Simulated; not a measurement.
An input for the program (BP (honeycomb monolayer)):

```yaml
crystal:
  lattice:
    - [3.2134492997, 0.0, 0.0]
    - [-1.6067246498, 2.8246726582, 0.0]
    - [0.0, 0.0, 23.2]
  atoms:
    - { symbol: B, position: [0.3338499913, 0.6676999825, 0.5] }
    - { symbol: P, position: [0.6661500087, 0.3323000175, 0.5] }
  periodic: [true, true, false]
kpoints:
  mp_grid: { grid: [6, 6, 1] }
  band_path:
    path: [[0.0, 0.0, 0.0], [0.5, 0.0, 0.0], [0.3333333333, 0.3333333333, 0.0]]
    npoints: 1
hamiltonian:
  xc: hse06
  pseudopotentials: { kind: paw, paw: { folder: soft_1 } }
scf:
  occupations: { method: fixed }
  n_extra_bands: 4
output:
  eigenvalues: true
```

```sh
dft run input.yaml --threads 4 --pin off --max-ram 17510MiB --backend cpu --events-out ev --progress --plain --runs-dir out
```

How long will it take on 4 threads of Arm Neoverse N1, shared host, and how much memory?

It took 34 s; on shared hardware allow 17 s to 69 s. Peak host memory was 0.91 GiB. The sizes that set the cost: 4181 plane waves a state, 13 irreducible k points and 14 SCF cycles.

Exact exchange couples every pair of k points and filled bands, so it costs far more than a semilocal run.

[Paths, hosts, dates, memory and timing lines, banners, echoed tables and standing remarks are left out of the program output.]

[Logs are printed without paths, hosts, clocks, repeated set-up lines and the standing remarks that a program may print on its own settings, such as how far it seeks lower states.]

[Runs of the session that timed out or met a known fault of the program may be left out.]

[Cells called generated may have been cut or substituted from an entry of the Crystallography Open Database or the Materials Project.]

[Hosts, paths, dates, database ids (printed as entryN), source tags and the programs' standing remarks are cut or masked in the printed files.]
